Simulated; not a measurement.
# Scatterers in a linear C chain, part 2 of 6

Wanted: T(E), conductance and thermopower of the chain with each of a few defects.

DFT PBE, plane waves, PAW; relaxation of a chain's period (the session's first sound run).

So far. Step 2 (The relaxed wire): The cell's length comes to 1.283 Å with no moment.

## Step 3: The wire at its relaxed period

This step: DFT PBE, plane waves, PAW; channels and complex bands of a perfect chain.

At the relaxed period the Bloch states of the perfect chain are found at each energy: those that move forward count the open channels, and those that decay describe how a disturbance dies away inside the wire itself. An energy step of 0.035 eV is under the 0.039 eV that the program asks for its thermal average at 300 K.

input.yaml reads:

```yaml
crystal:
  lattice:
    - [7.5, 0.0, 0.0]
    - [0.0, 7.5, 0.0]
    - [0.0, 0.0, 1.2825155507]
  atoms:
    - { symbol: C, position: [0.5, 0.5, 0.0] }
kpoints:
  mp_grid: { grid: [1, 1, 63] }
scf:
  occupations: { method: fermi_dirac, width: 0.05 }
hamiltonian:
  xc: pbe
output:
  transmission:
    e_range: [-2, 2]
    de: 0.035
    kmesh: [1, 1]
    reduced_basis: true
    leads: [[0, 0]]
```

The run is started by

```console
> dft run input.yaml --threads 4 --pin off --max-ram 8192MiB --backend cpu --events-out ev --progress --plain --runs-dir out
```

Numbers of over 12 decimals in the logs are rounded to 6 here.

Log:

```text
[...]
Crystal: 1 atoms, lattice volume = 72.141 Å³
Basis set: ecut = 420 eV, 1405 PW (Γ)
Bands: 6, of which v1, the nominal top of the filled ones, is band 2 counted from 1 (1 counted from 0)
Symmetry: 16 space group operations
[...]
k-points: 32 of 63
[...]
SCF iter   1: F=—  HF=-249.958402 eV  |F-HF|=—  |Δ(HF+E_count)|=         —  Δρ=3.15e-3  dr2=2.75e-3  ethr=1.77e-3  ⟨swp⟩=5.6  Hψ=1640  notcnv=0
[...]
SCF iter   6: F=-249.959571 eV  HF=-249.959571 eV  |F-HF|=7.53e-12  |Δ(HF+E_count)|=   2.72e-9  Δρ=1.62e-7  dr2=2.01e-11  ethr=7.36e-12  ⟨swp⟩=2.9  Hψ=792  notcnv=0
SCF 1 converged in 6 iterations: F = -249.959571 eV  dr2 = 2.01e-11
[...]
transmission: 2 of 12 steps passed
transmission: 4 of 12 steps passed
[...]
transmission: 12 of 12 steps passed
SCF converged after 6 iterations
Free energy (F): -249.959571 eV
[...]
Internal energy: -249.956000 eV  (E = F + TS)
E sigma→0 (E₀):  -249.957786 eV
Entropy (-TS):   -0.003571 eV (-3.571 meV/atom)
Fermi energy:    -3.691265 eV
[...]
--- Band table (eV; the first three rows and the last of 32) ---
[...]
--- Transmission ---
  basis      : 497 plane waves across, 2 finite elements along
  points     : 1, standing for a mesh of 1 x 1
  filling    : by the input's occupations and mesh, since the crystals that have channels conduct as metals do. If one of these is a semiconductor, that mesh has misplaced its level
  energies   : 115 from -2.000000 to 1.990000 eV about the Fermi level, 0.035000 eV apart; the leads are filled to 0.000000 eV, and channels, transmission and decay are at -0.005000 eV
  crystal 0  : C1, at the sites [0, 0], period 1.2825 Å: whole cells are its period
    offset         : up to 0.0000 Å between an atom of the period and one for which it stands
    filled         : 112.3 meV over the level at which it is neutral
    channels       : 2.000000e0 a spin
    conductance    : 2.7549e14 S/m² at 300 K; may be off by some 0.0 % by where its bands' edges are placed, 0.0 % from the distance to neutral
```

It took 4.2 s on 4 threads of Arm Neoverse V1, shared host; peak memory 0.34 GiB.

The column dr2 measures how far the density is from self-consistency, as an energy; F and HF (Harris–Foulkes) agree once it is small.

Numbers from this step:

* energy at zero smearing: -249.9578 eV
* channels at the energy nearest the Fermi level, one spin: 2
* conductance of the lead as this run defines it: 2.000 G₀
* band gap: 0 eV

The open channels of the lead, one spin stays at 2 for energy from -2 to 1.99 eV.

The slowest values at each energy, most degenerate partners merged, listed up to 1.5 1/Å. Im kz of the slowest decaying states against energy, zero at the Fermi level:

```
energy (eV)  decay 1 (Å⁻¹)  decay 2 (Å⁻¹)  decay 3 (Å⁻¹)  decay 4 (Å⁻¹)
     -2.000          0.866           1.27           1.47              -
     -1.790          0.867           1.25           1.45           1.50
     -1.615          0.868           1.23           1.43           1.48
     -1.405          0.869           1.20           1.41           1.46
     -1.195          0.870           1.18           1.39           1.44
     -0.985          0.870           1.16           1.37           1.42
     -0.810          0.869           1.14           1.36           1.41
     -0.600          0.868           1.11           1.33           1.39
     -0.390          0.867           1.09           1.31           1.37
     -0.215          0.865           1.06           1.30           1.35
     -0.005          0.863           1.04           1.27           1.33
      0.205          0.860           1.01           1.25           1.31
      0.415          0.857          0.980           1.23           1.29
      0.590          0.854          0.955           1.21           1.27
      0.800          0.850          0.925           1.19           1.25
      1.010          0.846          0.894           1.17           1.22
      1.185          0.841          0.867           1.15           1.20
      1.395          0.834          0.836           1.12           1.18
      1.605          0.799          0.830           1.10           1.16
      1.815          0.762          0.824           1.07           1.13
```

By hand: the program gives 2.7549 × 10^14 S/m² over the cell's cross-section of 56.25 Å² = 5.625 × 10^-19 m², so one cell conducts 1.550 × 10^-4 S. Divided by G0 = 2e²/h = 7.748 × 10^-5 S this is 2.00 G0, a resistance of 6.45 kΩ.

At the computed energy nearest the Fermi level there are 2 channels a spin, and the thermal average gives 2.00 G₀.

## Step 4: Relaxation of the scattering region, 17 atoms, spin none, defect C set into the chain

This step: DFT PBE, plane waves, PAW; relaxation of a junction in a chain, ends held.

System of this step: linear C chain, C set into the chain. The cell holds 17 atoms: 17 C. Cell: a = 7.500 Å, b = 7.500 Å, c = 21.995 Å, α = 90.0°, β = 90.0°, γ = 90.0°. Regions: held atoms, 7 atoms (7 C); free atoms, 10 atoms (10 C). Vacuum lies along a and b. The structure's axis is c.

10 atoms at the defect are free to relax, while 7 stay where the perfect chain has them, so that the ends still repeat as a lead.

input.yaml reads:

```yaml
crystal:
  lattice:
    - [7.5, 0.0, 0.0]
    - [0.0, 7.5, 0.0]
    - [0.0, 0.0, 21.9946488107]
  atoms:
    - { symbol: C, position: [0.5, 0.5, 0.0] }
    - { symbol: C, position: [0.5, 0.5, 0.058310345] }
    - { symbol: C, position: [0.5, 0.5, 0.116620689] }
    - { symbol: C, position: [0.5, 0.5, 0.174931034] }
    - { symbol: C, position: [0.5, 0.5, 0.233241378] }
    - { symbol: C, position: [0.5, 0.5, 0.291551723] }
    - { symbol: C, position: [0.5, 0.5, 0.349862067] }
    - { symbol: C, position: [0.5, 0.5, 0.408172412] }
    - { symbol: C, position: [0.5, 0.5, 0.466482756] }
    - { symbol: C, position: [0.5, 0.5, 0.591827588] }
    - { symbol: C, position: [0.5, 0.5, 0.650137933] }
    - { symbol: C, position: [0.5, 0.5, 0.708448277] }
    - { symbol: C, position: [0.5, 0.5, 0.766758622] }
    - { symbol: C, position: [0.5, 0.5, 0.825068966] }
    - { symbol: C, position: [0.5, 0.5, 0.883379311] }
    - { symbol: C, position: [0.5, 0.5, 0.941689655] }
    - { symbol: C, position: [0.5, 0.5, 0.532135089] }
kpoints:
  mp_grid: { grid: [1, 1, 3] }
scf:
  occupations: { method: fermi_dirac, width: 0.05 }
hamiltonian:
  xc: pbe
relax:
  constraints: [{ sites: [0, 1, 2, 3, 13, 14, 15] }]
  f_tol: 0.03
  max_steps: 40
```

Log:

```text
[...]
Crystal: 17 atoms, lattice volume = 1237.199 Å³
Basis set: ecut = 420 eV, 24209 PW (Γ), exchange–correlation on 108×108×300 points (8 copies of the dense FFT grid, shifted against one another)
Bands: 51, of which v1, the nominal top of the filled ones, is band 34 counted from 1 (33 counted from 0)
Symmetry: 8 space group operations
[...]
k-points: 2 of 3 (time reversal used)
[...]
SCF iter   1: F=—  HF=-4248.582002 eV  |F-HF|=—  |Δ(HF+E_count)|=         —  Δρ=2.96e-3  dr2=4.79e-2  ethr=1.77e-3  ⟨swp⟩=9.5  Hψ=533  notcnv=0  defer=20
[...]
SCF iter   6: F=-4248.600272 eV  HF=-4248.600277 eV  |F-HF|=5.29e-6  |Δ(HF+E_count)|=   7.54e-8  Δρ=1.23e-5  dr2=8.81e-6  ethr=3.31e-8  ⟨swp⟩=4.0  Hψ=302  notcnv=0
SCF 1 converged in 6 iterations: F = -4248.600272 eV  dr2 = 8.81e-6
[...]
relax step   1: F+E_penalty+E_count = -4248.60027175 eV  Δ(F+E_penalty+E_count) = +0.000e0 eV  max|allowed force component| = 5.730e0 eV/Å  Δτ_max = 0.0000 Å  (6 SCF iters, dr2 threshold 2.25e-5 eV, accepted)
[...]
SCF iter   6: F=-4249.112387 eV  HF=-4249.112416 eV  |F-HF|=2.83e-5  |Δ(HF+E_count)|=   7.54e-6  Δρ=3.74e-5  dr2=4.63e-5  ethr=1.47e-7  ⟨swp⟩=2.5  Hψ=383  notcnv=0
SCF 2 converged in 6 iterations: F = -4249.112387 eV  dr2 = 4.63e-5
[...]
relax step   2: F+E_penalty+E_count = -4249.11238739 eV  Δ(F+E_penalty+E_count) = -5.121e-1 eV  max|allowed force component| = 2.477e0 eV/Å  Δτ_max = 0.0625 Å  (6 SCF iters, dr2 threshold 1.00e-4 eV, accepted)
SCF iter   1: F=—  HF=-4249.193758 eV  |F-HF|=—  |Δ(HF+E_count)|=         —  Δρ=2.49e-3  dr2=9.32e-2  ethr=8.83e-4  ⟨swp⟩=4.0  Hψ=234  notcnv=0  defer=14
[...]
SCF iter   6: F=-4249.165495 eV  HF=-4249.165503 eV  |F-HF|=7.52e-6  |Δ(HF+E_count)|=   7.76e-6  Δρ=1.62e-5  dr2=1.21e-5  ethr=1.47e-7  ⟨swp⟩=2.5  Hψ=289  notcnv=0
SCF 3 converged in 6 iterations: F = -4249.165495 eV  dr2 = 1.21e-5
relax step   3: F+E_penalty+E_count = -4249.16549542 eV  Δ(F+E_penalty+E_count) = -5.311e-2 eV  max|allowed force component| = 9.110e-2 eV/Å  Δτ_max = 0.0252 Å  (6 SCF iters, dr2 threshold 1.00e-4 eV, accepted)
SCF iter   1: F=—  HF=-4249.166005 eV  |F-HF|=—  |Δ(HF+E_count)|=         —  Δρ=1.29e-4  dr2=2.56e-4  ethr=2.75e-6  ⟨swp⟩=4.0  Hψ=215  notcnv=0  defer=18
[...]
SCF iter   6: F=-4249.165618 eV  HF=-4249.165618 eV  |F-HF|=1.15e-8  |Δ(HF+E_count)|=   7.01e-8  Δρ=8.16e-7  dr2=2.25e-8  ethr=1.47e-10  ⟨swp⟩=4.0  Hψ=302  notcnv=0
SCF 4 converged in 6 iterations: F = -4249.165618 eV  dr2 = 2.25e-8
[...]
relax step   4: F+E_penalty+E_count = -4249.16561774 eV  Δ(F+E_penalty+E_count) = -1.223e-4 eV  max|allowed force component| = 2.852e-3 eV/Å  Δτ_max = 0.0012 Å  (6 SCF iters, accepted)
NSCF: frozen V_eff on 2 k-points
the band table was solved once a step of the walk had ended and its energy, with any forces and stress, was formed, with the checks that follow a solve (841 applications of the Hamiltonian). They found nothing against the state; the energy, forces and stress were not computed again (output.eigenvalues in the input reference)
SCF converged after 6 iterations
Free energy (F): -4249.165618 eV
[...]
Internal energy: -4249.090639 eV  (E = F + TS)
E sigma→0 (E₀):  -4249.128128 eV
Entropy (-TS):   -0.074979 eV (-4.411 meV/atom)
Fermi energy:    -3.701379 eV
[...]
--- Forces (eV/Å), atoms counted from 1 ---
  atom   1  C      0.00000000     0.00000000    -0.00006039
  atom   2  C      0.00000000     0.00000000    -0.05770673
  atom   3  C     -0.00000000     0.00000000     0.15369223
  atom   4  C      0.00000000     0.00000000     1.13882293
  atom   5  C      0.00000000     0.00000000     0.00167994
  atom   6  C     -0.00000000     0.00000000    -0.00235350
  atom   7  C     -0.00000000     0.00000000    -0.00249670
  atom   8  C     -0.00000000     0.00000000     0.00098176
  atom   9  C     -0.00000000     0.00000000    -0.00098157
  atom  10  C      0.00000000     0.00000000    -0.00119729
  atom  11  C      0.00000000     0.00000000     0.00087610
  atom  12  C     -0.00000000     0.00000000     0.00285241
  atom  13  C     -0.00000000     0.00000000     0.00034584
  atom  14  C      0.00000000     0.00000000    -1.13992313
  atom  15  C      0.00000000     0.00000000    -0.15407116
  atom  16  C     -0.00000000     0.00000000     0.05790151
  atom  17  C      0.00000000     0.00000000     0.00163481
  max |Σ_I F_I| component: 2.94e-6 eV/Å
--- Band table (eV) ---
  k-point 0: bands = [... 30 lower, -6.4361, -4.4429, -4.4429, -4.4217, -4.4217, -1.9258, -1.9258, -1.8985, ... 13 higher]
  k-point 1: bands = [... 30 lower, -5.8303, -5.1608, -5.1608, -3.6464, -3.6464, -2.8051, -2.8051, -0.9712, ... 13 higher]
--- Relaxed structure (4 steps of the walk, 4 accepted, 0 SCFs on fresh bases) ---
  F+E_penalty+E_count = -4249.16561774 eV   max|allowed force component| = 2.852e-3 eV/Å
  atoms:
    - { symbol: C, position: [0.5, 0.5, 0.0] }
    - { symbol: C, position: [0.5, 0.5, 0.058310] }
    - { symbol: C, position: [0.5, 0.5, 0.116621] }
    - { symbol: C, position: [0.5, 0.5, 0.174931034] }
    - { symbol: C, position: [0.5, 0.5, 0.234109] }
    - { symbol: C, position: [0.5, 0.5, 0.293148] }
    - { symbol: C, position: [0.5, 0.5, 0.352291] }
    - { symbol: C, position: [0.5, 0.5, 0.411340] }
    - { symbol: C, position: [0.5, 0.5, 0.470474] }
    - { symbol: C, position: [0.5, 0.5, 0.588660] }
    - { symbol: C, position: [0.5, 0.5, 0.647710] }
    - { symbol: C, position: [0.5, 0.5, 0.706852] }
    - { symbol: C, position: [0.5, 0.5, 0.765890] }
    - { symbol: C, position: [0.5, 0.5, 0.825068966] }
    - { symbol: C, position: [0.5, 0.5, 0.883379311] }
    - { symbol: C, position: [0.5, 0.5, 0.941690] }
    - { symbol: C, position: [0.5, 0.5, 0.529526] }
```

Run time: 12 s. Hardware: 4 threads; peak memory 1 GiB; 46 s of CPU time.

The steps of the relaxation:

```
step  energy less that of the first step (eV)  largest force component (eV/Å)
   1                                   0.0000                          5.7301
   2                                  -0.5121                          2.4766
   3                                  -0.5652                          0.0911
   4                                  -0.5653                          0.0029
```

Forces are held to the 8 operations that the run works with; a distortion that breaks them can't arise in this run.

The atoms that moved most (Å):

```
atom     dx     dy      dz  length
  C9  0.000  0.000   0.088   0.088
 C10  0.000  0.000  -0.070   0.070
  C8  0.000  0.000   0.070   0.070
 C17  0.000  0.000  -0.057   0.057
  C7  0.000  0.000   0.053   0.053
 C11  0.000  0.000  -0.053   0.053
 C12  0.000  0.000  -0.035   0.035
  C6  0.000  0.000   0.035   0.035
```

This step gave:

```
energy at zero smearing : -4249.1281 eV
```

The largest force component on a free atom ends at 0.003 eV/Å, under the limit of 0.03. 

(Part 2 of 6 ends here.)

[Logs are printed without paths, hosts, clocks, repeated set-up lines and the standing remarks that a program may print on its own settings, such as how far it seeks lower states.]

[Hosts, paths, dates, database ids (printed as entryN), source tags and the programs' standing remarks are cut or masked in the printed files.]
